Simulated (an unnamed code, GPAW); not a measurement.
## A 7-layer slab of Cd(0001): work function by functional and basis

Aim: the work function of both faces of a 7-layer slab of Cd(0001), and its spread over functionals and bases.

Calculated with GPAW 26.7.0 and the unnamed code; unnamed-code plane waves; slab in vacuum with a dipole correction, relaxation, in the first sound run; inputs show where later runs differ.

### 1. Starting point

The cell holds 7 atoms: 7 Cd. Its edges and angles: a = 2.980 Å, b = 2.980 Å, c = 34.861 Å, α = 90.0°, β = 90.0°, γ = 60.0°. Vacuum lies along c.

### 2. Relaxation

Forces are removed first; all later runs use this geometry. The lowest 3 atoms are held at bulk positions and keep their forces.

File input.yaml:

```yaml
crystal:
  lattice:
    - [2.98, 0.0, 0.0]
    - [1.49, 2.5807557033, 0.0]
    - [0.0, 0.0, 34.86084]
  atoms:
    - { symbol: Cd, position: [0.0, 0.0, 0.2581693384] }
    - { symbol: Cd, position: [0.6666666667, 0.6666666667, 0.338779559] }
    - { symbol: Cd, position: [0.0, 0.0, 0.4193897795] }
    - { symbol: Cd, position: [0.6666666667, 0.6666666667, 0.5] }
    - { symbol: Cd, position: [0.0, 0.0, 0.5806102205] }
    - { symbol: Cd, position: [0.6666666667, 0.6666666667, 0.661220441] }
    - { symbol: Cd, position: [0.0, 0.0, 0.7418306616] }
kpoints:
  mp_grid: { grid: [12, 12, 1] }
hamiltonian:
  xc: pbe
scf:
  occupations: { method: fermi_dirac, width: 0.1 }
efield:
  axis: 3
  dipole_correction: true
  ramp_width: 0.05
relax:
  f_tol: 0.02
  max_steps: 60
  constraints: [{ sites: [0, 1, 2] }]
output:
  write_potential: true
  write_density: true
  volumetric_format: npy
```

Command:

```sh
dft run input.yaml --threads 4 --pin off --max-ram 8192MiB --backend cpu --events-out ev --progress --plain --runs-dir out
```

Numbers of over 12 decimals in the logs are rounded to 6 here.

The program printed:

```text
Engine: dft, aarch64-unknown-linux-gnu
Pseudopotentials: kind: paw
Pseudopotential: Cd, paw, valence charge 20, recommended cutoff 420 eV (normal), Cd.paw
Functional definition: PBE
  parameter kappa = 0.804
  parameter beta = 0.066725
  exchange = pbe_x(kappa = kappa, mu = beta*pi^2/3)
  correlation = pbe_c(beta = beta)
Crystal: 7 atoms, lattice volume = 268.103 Å³
Basis set: ecut = 420 eV, 5097 PW (Γ), exchange–correlation on 40×40×480 points (8 copies of the dense FFT grid, shifted against one another)
Bands: 84, of which v1, the nominal top of the filled ones, is band 70 counted from 1 (69 counted from 0)
Symmetry: 6 space group operations
k-points: 19 of 144 (time reversal used)
Non-local potential: Cd, projectors of the file, l = 0: 3, l = 1: 2, l = 2: 2, l = 3: 1
PAW form: soft (Blöchl's): semilocal exchange-correlation on the pseudo side does not see the compensation charge
PAW one-centre angular grid: Cd, 590 points (default); XC on 64 Gauss nodes
Initial density: superposition of atomic densities (neutral atoms: chi_scale 0, normalization atom), corrected by the library's trained network
Initial wavefunctions: pseudopotential atomic-orbital guess
Functional: x = pbe(κ = 0.804, μ = 0.219515), c = pbe(β = 0.066725)
SCF iter   1: F=—  HF=-57780.988534 eV  |F-HF|=—  |Δ(HF+E_count)|=         —  Δρ=1.47e-3  dr2=1.43e-1  ethr=1.77e-3  p=-0.000 e·Å  D=-1.95e-13 V/Å  ΔV_dip=0.00 eV  dr2_dipole=6.89e-8  V_vac-E_F(+/−)=3.76/3.76 eV  ⟨swp⟩=8.1  Hψ=6338  notcnv=0  defer=33
efield: sawtooth ramp at fractional position 0.9750 (placed from the atoms, in the widest stretch of the axis that holds none; the zero of the levels goes with the place), width 0.0500; the density the first Hamiltonian is built on has a dipole p = -0.000 e·Å; the dipole correction subtracts the counter field D = -1.95e-13 V/Å, which shifts the + side's vacuum level by +0.00 eV against the − side's; the planar-averaged density in the ramp window peaks in size at 1.8e-5 e/Å³
preconditioner: auto → LDOS  [metal: Δε(μ)=0.281 eV  Ē_g=12.417 eV  σ=0.100 eV  W_gap=0.45  n_scr=44 (ndim 8)  ℏωp=20.8 eV  f_vac=0.423  D(μ)=1.38/eV (n_scr^D=10)  β→1.0]
SCF iter   2: F=—  HF=-57780.980721 eV  |F-HF|=—  |Δ(HF+E_count)|=   7.81e-3  Δρ=1.31e-3  dr2=3.10e-2  ethr=1.02e-4  p=-0.000 e·Å  D=-3.28e-5 V/Å  ΔV_dip=0.00 eV  dr2_dipole=3.94e-8  V_vac-E_F(+/−)=3.84/3.84 eV  ⟨swp⟩=2.1  Hψ=2598  notcnv=0  defer=58
SCF iter   3: F=—  HF=-57780.977905 eV  |F-HF|=—  |Δ(HF+E_count)|=   2.82e-3  Δρ=3.62e-4  dr2=1.09e-3  ethr=2.21e-5  p=0.000 e·Å  D=3.38e-7 V/Å  ΔV_dip=-0.00 eV  dr2_dipole=8.34e-10  V_vac-E_F(+/−)=3.78/3.78 eV  ⟨swp⟩=1.9  Hψ=2225  notcnv=0  defer=58
SCF iter   4: F=—  HF=-57780.977997 eV  |F-HF|=—  |Δ(HF+E_count)|=   9.21e-5  Δρ=4.71e-5  dr2=2.44e-5  ethr=7.81e-7  p=-0.000 e·Å  D=-2.13e-6 V/Å  ΔV_dip=0.00 eV  dr2_dipole=8.86e-11  V_vac-E_F(+/−)=3.78/3.78 eV  ⟨swp⟩=2.0  Hψ=2162  notcnv=0  defer=55
iter 5 did not close the SCF: its close was put off for the readings that it lacked (scf_convergence_deferred on its scf_iter line)
SCF iter   5: F=-57780.977998 eV  HF=-57780.978001 eV  |F-HF|=2.72e-6  |Δ(HF+E_count)|=   3.97e-6  Δρ=2.36e-5  dr2=3.42e-6  ethr=1.74e-8  p=0.000 e·Å  D=3.47e-7 V/Å  ΔV_dip=-0.00 eV  dr2_dipole=2.94e-11  V_vac-E_F(+/−)=3.78/3.78 eV  ⟨swp⟩=2.0  Hψ=2326  notcnv=0  defer=55
SCF iter   6: F=-57780.978000 eV  HF=-57780.978001 eV  |F-HF|=6.50e-8  |Δ(HF+E_count)|=   4.16e-7  Δρ=5.07e-6  dr2=1.45e-7  ethr=2.44e-9  p=0.000 e·Å  D=1.82e-8 V/Å  ΔV_dip=-0.00 eV  dr2_dipole=1.66e-13  V_vac-E_F(+/−)=3.78/3.78 eV  ⟨swp⟩=8.5  Hψ=11862  notcnv=0
SCF 1 converged in 6 iterations: F = -57780.978000 eV  dr2 = 1.45e-7
  greatest PAW one-centre occupation: 1.000 electrons in one spin orbital (limit 2), on the Cd atom at site 1 (counted from 0), in its partial waves of l = 0
relax step   1: F+E_penalty+E_count = -57780.97800048 eV  Δ(F+E_penalty+E_count) = +0.000e0 eV  max|allowed force component| = 1.184e-1 eV/Å  Δτ_max = 0.0000 Å  (6 SCF iters, dr2 threshold 1.00e-5 eV, accepted)
Initial density: handed on by an earlier stage of this run
Initial wavefunctions: those handed on with the density
iter 1 solved again at ethr=1.03e-5 eV; its pass at ethr=3.10e-3 eV (dr2=1.44e-2 eV) is discarded
SCF iter   1: F=—  HF=-57780.996078 eV  |F-HF|=—  |Δ(HF+E_count)|=         —  Δρ=2.38e-3  dr2=1.54e-2  ethr=1.03e-5  p=-0.000 e·Å  D=-3.76e-8 V/Å  ΔV_dip=0.00 eV  dr2_dipole=1.24e-3  V_vac-E_F(+/−)=3.78/3.78 eV  ⟨swp⟩=2.0  Hψ=6054  notcnv=0  defer=62
efield: sawtooth ramp at fractional position 0.9750 (handed on by an earlier solve), width 0.0500; the density the first Hamiltonian is built on has a dipole p = -0.000 e·Å; the dipole correction subtracts the counter field D = -3.76e-8 V/Å, which shifts the + side's vacuum level by +0.00 eV against the − side's; the planar-averaged density in the ramp window peaks in size at 1.3e-7 e/Å³
preconditioner: auto → LDOS  [metal: Δε(μ)=0.316 eV  Ē_g=12.409 eV  σ=0.100 eV  W_gap=0.46  n_scr=44 (ndim 8)  ℏωp=20.8 eV  f_vac=0.417  D(μ)=1.39/eV (n_scr^D=10)  β→1.0]
SCF iter   2: F=—  HF=-57780.998919 eV  |F-HF|=—  |Δ(HF+E_count)|=   2.84e-3  Δρ=1.31e-3  dr2=1.25e-2  ethr=1.03e-5  p=0.002 e·Å  D=1.61e-3 V/Å  ΔV_dip=-0.06 eV  dr2_dipole=1.22e-3  V_vac-E_F(+/−)=3.70/3.76 eV  ⟨swp⟩=2.1  Hψ=2562  notcnv=0  defer=62
SCF iter   3: F=—  HF=-57780.996834 eV  |F-HF|=—  |Δ(HF+E_count)|=   2.09e-3  Δρ=2.93e-4  dr2=3.60e-4  ethr=8.93e-6  p=-0.000 e·Å  D=-7.64e-5 V/Å  ΔV_dip=0.00 eV  dr2_dipole=2.52e-6  V_vac-E_F(+/−)=3.77/3.76 eV  ⟨swp⟩=2.0  Hψ=2309  notcnv=0  defer=62
SCF iter   4: F=—  HF=-57780.997050 eV  |F-HF|=—  |Δ(HF+E_count)|=   2.16e-4  Δρ=1.22e-4  dr2=7.66e-5  ethr=2.57e-7  p=0.001 e·Å  D=3.98e-4 V/Å  ΔV_dip=-0.01 eV  dr2_dipole=1.92e-7  V_vac-E_F(+/−)=3.75/3.76 eV  ⟨swp⟩=2.1  Hψ=2454  notcnv=0  defer=63
SCF iter   5: F=—  HF=-57780.997034 eV  |F-HF|=—  |Δ(HF+E_count)|=   1.54e-5  Δρ=1.83e-5  dr2=9.70e-7  ethr=5.47e-8  p=0.000 e·Å  D=2.76e-4 V/Å  ΔV_dip=-0.01 eV  dr2_dipole=1.23e-7  V_vac-E_F(+/−)=3.75/3.76 eV  ⟨swp⟩=2.0  Hψ=2396  notcnv=0  defer=63
SCF iter   6: F=-57780.997035 eV  HF=-57780.997035 eV  |F-HF|=6.69e-8  |Δ(HF+E_count)|=   8.12e-7  Δρ=8.38e-6  dr2=2.05e-7  ethr=6.26e-10  p=0.000 e·Å  D=2.84e-4 V/Å  ΔV_dip=-0.01 eV  dr2_dipole=5.37e-10  V_vac-E_F(+/−)=3.75/3.76 eV  ⟨swp⟩=10.2  Hψ=11210  notcnv=0
SCF 2 converged in 6 iterations: F = -57780.997035 eV  dr2 = 2.05e-7
[...]
preconditioner: auto → LDOS  [metal: Δε(μ)=0.085 eV  Ē_g=12.377 eV  σ=0.100 eV  W_gap=0.20  n_scr=44 (ndim 8)  ℏωp=20.8 eV  f_vac=0.412  D(μ)=1.41/eV (n_scr^D=10)  β→1.0]
SCF iter   2: F=—  HF=-57781.009719 eV  |F-HF|=—  |Δ(HF+E_count)|=   3.02e-3  Δρ=1.42e-3  dr2=1.33e-2  ethr=1.14e-5  p=0.002 e·Å  D=1.30e-3 V/Å  ΔV_dip=-0.05 eV  dr2_dipole=2.61e-3  V_vac-E_F(+/−)=3.71/3.75 eV  ⟨swp⟩=2.0  Hψ=2923  notcnv=0  defer=61
SCF iter   3: F=—  HF=-57781.007499 eV  |F-HF|=—  |Δ(HF+E_count)|=   2.22e-3  Δρ=2.51e-4  dr2=2.77e-4  ethr=9.49e-6  p=0.000 e·Å  D=4.87e-5 V/Å  ΔV_dip=-0.00 eV  dr2_dipole=6.30e-6  V_vac-E_F(+/−)=3.75/3.75 eV  ⟨swp⟩=2.0  Hψ=2359  notcnv=0  defer=61
SCF iter   4: F=—  HF=-57781.007474 eV  |F-HF|=—  |Δ(HF+E_count)|=   2.57e-5  Δρ=1.25e-4  dr2=7.87e-5  ethr=1.98e-7  p=0.001 e·Å  D=4.24e-4 V/Å  ΔV_dip=-0.01 eV  dr2_dipole=8.61e-8  V_vac-E_F(+/−)=3.74/3.75 eV  ⟨swp⟩=2.9  Hψ=2788  notcnv=0  defer=61
SCF iter   5: F=—  HF=-57781.007643 eV  |F-HF|=—  |Δ(HF+E_count)|=   1.69e-4  Δρ=1.90e-5  dr2=1.07e-6  ethr=5.62e-8  p=0.000 e·Å  D=3.02e-4 V/Å  ΔV_dip=-0.01 eV  dr2_dipole=1.05e-7  V_vac-E_F(+/−)=3.74/3.75 eV  ⟨swp⟩=2.0  Hψ=2402  notcnv=0  defer=61
SCF iter   6: F=—  HF=-57781.007643 eV  |F-HF|=—  |Δ(HF+E_count)|=   9.96e-8  Δρ=7.09e-6  dr2=1.33e-7  ethr=7.14e-11  p=0.000 e·Å  D=3.02e-4 V/Å  ΔV_dip=-0.01 eV  dr2_dipole=3.21e-10  V_vac-E_F(+/−)=3.74/3.75 eV  ⟨swp⟩=10.0  Hψ=11222  notcnv=0
SCF iter   7: F=-57781.007643 eV  HF=-57781.007643 eV  |F-HF|=5.27e-9  |Δ(HF+E_count)|=   3.72e-8  Δρ=1.69e-6  dr2=7.24e-9  ethr=7.14e-11  p=0.000 e·Å  D=3.05e-4 V/Å  ΔV_dip=-0.01 eV  dr2_dipole=1.14e-11  V_vac-E_F(+/−)=3.74/3.75 eV  ⟨swp⟩=8.9  Hψ=9826  notcnv=0
SCF 3 converged in 7 iterations: F = -57781.007643 eV  dr2 = 7.24e-9
relax step   3: F+E_penalty+E_count = -57781.00764311 eV  Δ(F+E_penalty+E_count) = -1.061e-2 eV  max|allowed force component| = 1.667e-2 eV/Å  Δτ_max = 0.1779 Å  (7 SCF iters, accepted)
SCF iter   1: F=—  HF=-57781.009866 eV  |F-HF|=—  |Δ(HF+E_count)|=         —  Δρ=2.19e-3  dr2=1.07e-2  ethr=7.71e-5  p=0.000 e·Å  D=3.05e-4 V/Å  ΔV_dip=-0.01 eV  dr2_dipole=5.18e-5  V_vac-E_F(+/−)=3.76/3.77 eV  ⟨swp⟩=6.8  Hψ=4708  notcnv=0  defer=63
efield: sawtooth ramp at fractional position 0.9750 (handed on by an earlier solve), width 0.0500; the density the first Hamiltonian is built on has a dipole p = 0.000 e·Å; the dipole correction subtracts the counter field D = 3.05e-4 V/Å, which shifts the + side's vacuum level by -0.01 eV against the − side's; the planar-averaged density in the ramp window peaks in size at 1.0e-7 e/Å³
preconditioner: auto → LDOS  [metal: Δε(μ)=0.411 eV  Ē_g=12.348 eV  σ=0.100 eV  W_gap=0.50  n_scr=44 (ndim 8)  ℏωp=20.8 eV  f_vac=0.408  D(μ)=1.43/eV (n_scr^D=10)  β→1.0]
SCF iter   2: F=—  HF=-57781.011798 eV  |F-HF|=—  |Δ(HF+E_count)|=   1.93e-3  Δρ=1.16e-3  dr2=8.49e-3  ethr=7.64e-6  p=0.002 e·Å  D=1.08e-3 V/Å  ΔV_dip=-0.04 eV  dr2_dipole=1.90e-3  V_vac-E_F(+/−)=3.72/3.75 eV  ⟨swp⟩=2.1  Hψ=2917  notcnv=0  defer=62
SCF iter   3: F=—  HF=-57781.010299 eV  |F-HF|=—  |Δ(HF+E_count)|=   1.50e-3  Δρ=2.34e-4  dr2=1.64e-4  ethr=6.07e-6  p=0.001 e·Å  D=3.52e-4 V/Å  ΔV_dip=-0.01 eV  dr2_dipole=2.32e-5  V_vac-E_F(+/−)=3.74/3.76 eV  ⟨swp⟩=2.0  Hψ=2295  notcnv=0  defer=62
SCF iter   4: F=—  HF=-57781.010339 eV  |F-HF|=—  |Δ(HF+E_count)|=   4.04e-5  Δρ=1.02e-4  dr2=3.98e-5  ethr=1.17e-7  p=0.001 e·Å  D=4.52e-4 V/Å  ΔV_dip=-0.02 eV  dr2_dipole=9.97e-8  V_vac-E_F(+/−)=3.74/3.75 eV  ⟨swp⟩=2.9  Hψ=2736  notcnv=0  defer=62
SCF iter   5: F=—  HF=-57781.010507 eV  |F-HF|=—  |Δ(HF+E_count)|=   1.68e-4  Δρ=2.33e-5  dr2=1.62e-6  ethr=2.85e-8  p=0.001 e·Å  D=3.80e-4 V/Å  ΔV_dip=-0.01 eV  dr2_dipole=2.12e-7  V_vac-E_F(+/−)=3.74/3.75 eV  ⟨swp⟩=2.0  Hψ=2471  notcnv=0  defer=62
SCF iter   6: F=-57781.010507 eV  HF=-57781.010507 eV  |F-HF|=6.56e-8  |Δ(HF+E_count)|=   6.04e-8  Δρ=5.61e-6  dr2=4.66e-8  ethr=7.14e-11  p=0.001 e·Å  D=3.85e-4 V/Å  ΔV_dip=-0.01 eV  dr2_dipole=8.85e-10  V_vac-E_F(+/−)=3.74/3.75 eV  ⟨swp⟩=7.9  Hψ=11788  notcnv=0
SCF 4 converged in 6 iterations: F = -57781.010507 eV  dr2 = 4.66e-8
relax step   4: F+E_penalty+E_count = -57781.01050706 eV  Δ(F+E_penalty+E_count) = -2.864e-3 eV  max|allowed force component| = 2.438e-3 eV/Å  Δτ_max = 0.1348 Å  (6 SCF iters, accepted)
NSCF: frozen V_eff on 19 k-points
the band table was solved once a step of the walk had ended and its energy, with any forces and stress, was formed, with the checks that follow a solve (8045 applications of the Hamiltonian). They found nothing against the state; the energy, forces and stress were not computed again (output.eigenvalues in the input reference)
WARN: The output density's exchange-correlation potential varies sharply where the density is thin. Do not read a vacuum level from v_tot or v_xc, or from such a field of the output density. On a cell that repeats whose density bears no net charge and no dipole along the vacuum's axis use v_es (v_loc + v_h of the components); under efield.dipole_correction with no amplitude use v_es + v_field, which holds any externa [...]
SCF converged after 6 iterations
Free energy (F): -57781.010507 eV
Harris-Foulkes:  -57781.010507 eV  (|F-HF|=6.56e-8)
Internal energy: -57780.959911 eV  (E = F + TS)
E sigma→0 (E₀):  -57780.985209 eV
Entropy (-TS):   -0.050596 eV (-7.228 meV/atom)
Fermi energy:    6.703408 eV
Dipole field:    D = 0.000350 V/Å  (p = 0.000519 e·Å, saw-weighted, corrected)
Work function:   Φ+ = 3.7417 eV   Φ− = 3.7539 eV
Levels:          The Fermi level and band energies are counted from a zero that moves with the ramp; work functions are not
--- Per-component energies (eV) ---
  E_band       = -3884.453322
  E_kinetic    = 3532.652478
  E_local      = -259606.848929  (includes V_loc(G=0)·N_el)
  E_nonlocal   = 223.797452
  E_hartree    = 128643.747419
  E_xc         = -1239.583527
  E_vxc        = -1554.741387  (∫ρ·V_xc dr)
  E_paw        = -28573.590510  (= ΣΔE_a)
  E_vpaw       = -3766.790506  (= ΣTr[D̂ρ^β])
  E_aug_tail   = 0.000099  (compensation charges beyond the density's cutoff)
  E_efield     = 0.000000  (sawtooth field / dipole correction)
  E_vefield    = -0.009346  (∫n·V_field dr)
  E_ewald      = 99238.865608
  E_smearing   = -0.050596  (= −TS)
  E_closure    = -0.000000  (closes the sum)
  Σ components = -57781.010507   (vs F -57781.010507, Δ=0.00e0)
--- Forces (eV/Å), atoms counted from 1 ---
  atom   1  Cd    -0.00000000     0.00000000    -0.10616469
  atom   2  Cd     0.00000000    -0.00000000    -0.00799327
  atom   3  Cd    -0.00000000     0.00000000     0.11215059
  atom   4  Cd    -0.00000000    -0.00000000    -0.00240403
  atom   5  Cd    -0.00000000     0.00000000     0.00154163
  atom   6  Cd     0.00000000    -0.00000000     0.00243751
  atom   7  Cd    -0.00000000     0.00000000     0.00035282
  max |Σ_I F_I| component: 7.95e-5 eV/Å
--- Band table (eV; the first three rows and the last of 19) ---
  k-point 0: bands = [... 66 lower, -0.4356, 0.4102, 1.5024, 2.5736, 4.1686, 5.4955, 7.0908, 8.6160, ... 10 higher]
  k-point 1: bands = [... 66 lower, -0.2529, 0.5870, 1.6665, 2.7059, 4.4068, 5.6953, 7.2690, 8.7827, ... 10 higher]
  k-point 2: bands = [... 66 lower, 0.2662, 1.0950, 2.1444, 3.1096, 5.0836, 6.2813, 7.7946, 9.2739, ... 10 higher]
  k-point 18: bands = [... 66 lower, 7.1529, 7.2613, 7.4943, 7.5610, 7.6273, 8.0296, 8.0371, 8.2847, ... 10 higher]
--- Relaxed structure (4 steps of the walk, 4 accepted, 0 SCFs on fresh bases) ---
  F+E_penalty+E_count = -57781.01050706 eV   max|allowed force component| = 2.438e-3 eV/Å
  atoms:
    - { symbol: Cd, position: [0, 0, 0.258169] }
    - { symbol: Cd, position: [0.666667, 0.666667, 0.338780] }
    - { symbol: Cd, position: [0, 0, 0.419390] }
    - { symbol: Cd, position: [0.666667, 0.666667, 0.504039] }
    - { symbol: Cd, position: [0, 0, 0.588599] }
    - { symbol: Cd, position: [0.666667, 0.666667, 0.672935] }
    - { symbol: Cd, position: [0, 0, 0.756383] }
```

Elapsed: 31 s, on 4 threads of Arm Neoverse V2, shared host; peak memory 0.86 GiB; 2 min of CPU time.

The steps of the relaxation:

```tsv
step	energy less that of the first step (eV)	largest force component (eV/Å)
1	0.0000	0.1184
2	-0.0190	0.0377
3	-0.0296	0.0167
4	-0.0325	0.0024
```

The run keeps the 6 symmetry operations that it works with, so distortions that break them were not tested.

The atoms that moved most (Å):

```tsv
atom	dx	dy	dz	length
Cd7	0.000	0.000	0.507	0.507
Cd6	0.000	0.000	0.408	0.408
Cd5	0.000	0.000	0.278	0.278
Cd4	0.000	0.000	0.141	0.141
```

Final coordinates:

```cif
data_structure
_symmetry_space_group_name_H-M 'P 1'
_symmetry_Int_Tables_number 1
_cell_length_a 2.9800
_cell_length_b 2.9800
_cell_length_c 34.8608
_cell_angle_alpha 90.000
_cell_angle_beta 90.000
_cell_angle_gamma 60.000
_cell_volume 268.10
loop_
_atom_site_label
_atom_site_type_symbol
_atom_site_fract_x
_atom_site_fract_y
_atom_site_fract_z
_atom_site_occupancy
Cd1 Cd 0.00000 0.00000 0.25817 1
Cd2 Cd 0.66667 0.66667 0.33878 1
Cd3 Cd 0.00000 0.00000 0.41939 1
Cd4 Cd 0.66667 0.66667 0.50404 1
Cd5 Cd 0.00000 0.00000 0.58860 1
Cd6 Cd 0.66667 0.66667 0.67293 1
Cd7 Cd 0.00000 0.00000 0.75638 1
```

Numbers from this step:

```yaml
free_energy: -57781.0105 eV
smearing_term_ts: 0.05060 eV
symmetry_operations: 6
upper_work_function: 3.742 eV
lower_work_function: 3.754 eV
dipole_along_the_normal: 5.19e-4 e·Å
dipole_field: 3.50e-4 V/Å
vacuum_level_above: 10.45 eV
vacuum_level_below: 10.46 eV
```

The electrostatic potential energy of an electron (with the applied field's), less the Fermi level, planar mean oscillates, so the rows of the table below give means over windows of 2.91 Å about each position, cut where the curve ends. Its maxima inside the range that stand out by 2 % of the span (Å: eV): 10.5: 1.08, 13.2: 1.07, 16.1: 1.56, 19.0: 1.56, 21.9: 1.53, 24.8: 1.45. Its minima: 9.0: -11.1, 11.8: -11.3, 14.7: -11.3, 17.6: -11.3, 20.5: -11.2, 23.4: -11.1, 26.4: -11.0.

Electrostatic potential energy of an electron (with the applied field's), less the Fermi level, planar mean against z; means over each step:

z (Å), electrostatic potential energy of an electron (with the applied field's), less the Fermi level, planar mean (eV) and a bar from the least value:
```
     1.46        3.8 ##############################
     4.37        3.8 ##############################
     7.28        0.9 ####################
    10.19       -5.1 
    13.10       -5.2 
    16.01       -4.4 ##
    18.91       -4.4 ##
    21.83       -4.4 ##
    24.73       -4.5 ##
    27.65       -1.3 #############
    30.55        3.7 ##############################
    33.47        3.7 ##############################
```

The valence density, planar mean oscillates, so the rows of the table below give means over windows of 2.91 Å about each position, cut where the curve ends. Its maxima inside the range that stand out by 2 % of the span (Å: e/Å³): 9.0: 2.72, 11.8: 2.69, 14.7: 2.69, 17.6: 2.71, 20.5: 2.70, 23.5: 2.66, 26.4: 2.67. Its minima: 10.5: 0.107, 13.2: 0.107, 16.1: 0.0899, 19.0: 0.0898, 21.9: 0.0915, 25.0: 0.0943.

Valence density, planar mean against z; means over each step:

z (Å), valence density, planar mean (e/Å³) and a bar:
```
     4.37       0.00 
     7.28       0.22 #######
    10.19       0.97 ##############################
    13.10       0.98 ##############################
    16.01       0.86 ##########################
    18.91       0.86 ##########################
    21.83       0.87 ###########################
    24.73       0.89 ###########################
    27.65       0.60 ##################
    30.55       0.00
```

The relaxation lowered the energy of the cell by 0.0325 eV.

(Continued in part 2 of 3.)

[Logs are printed without paths, hosts, clocks, repeated set-up lines and the standing remarks that a program may print on its own settings, such as how far it seeks lower states.]

[Hosts, paths, dates, database ids (printed as entryN), source tags and the programs' standing remarks are cut or masked in the printed files.]
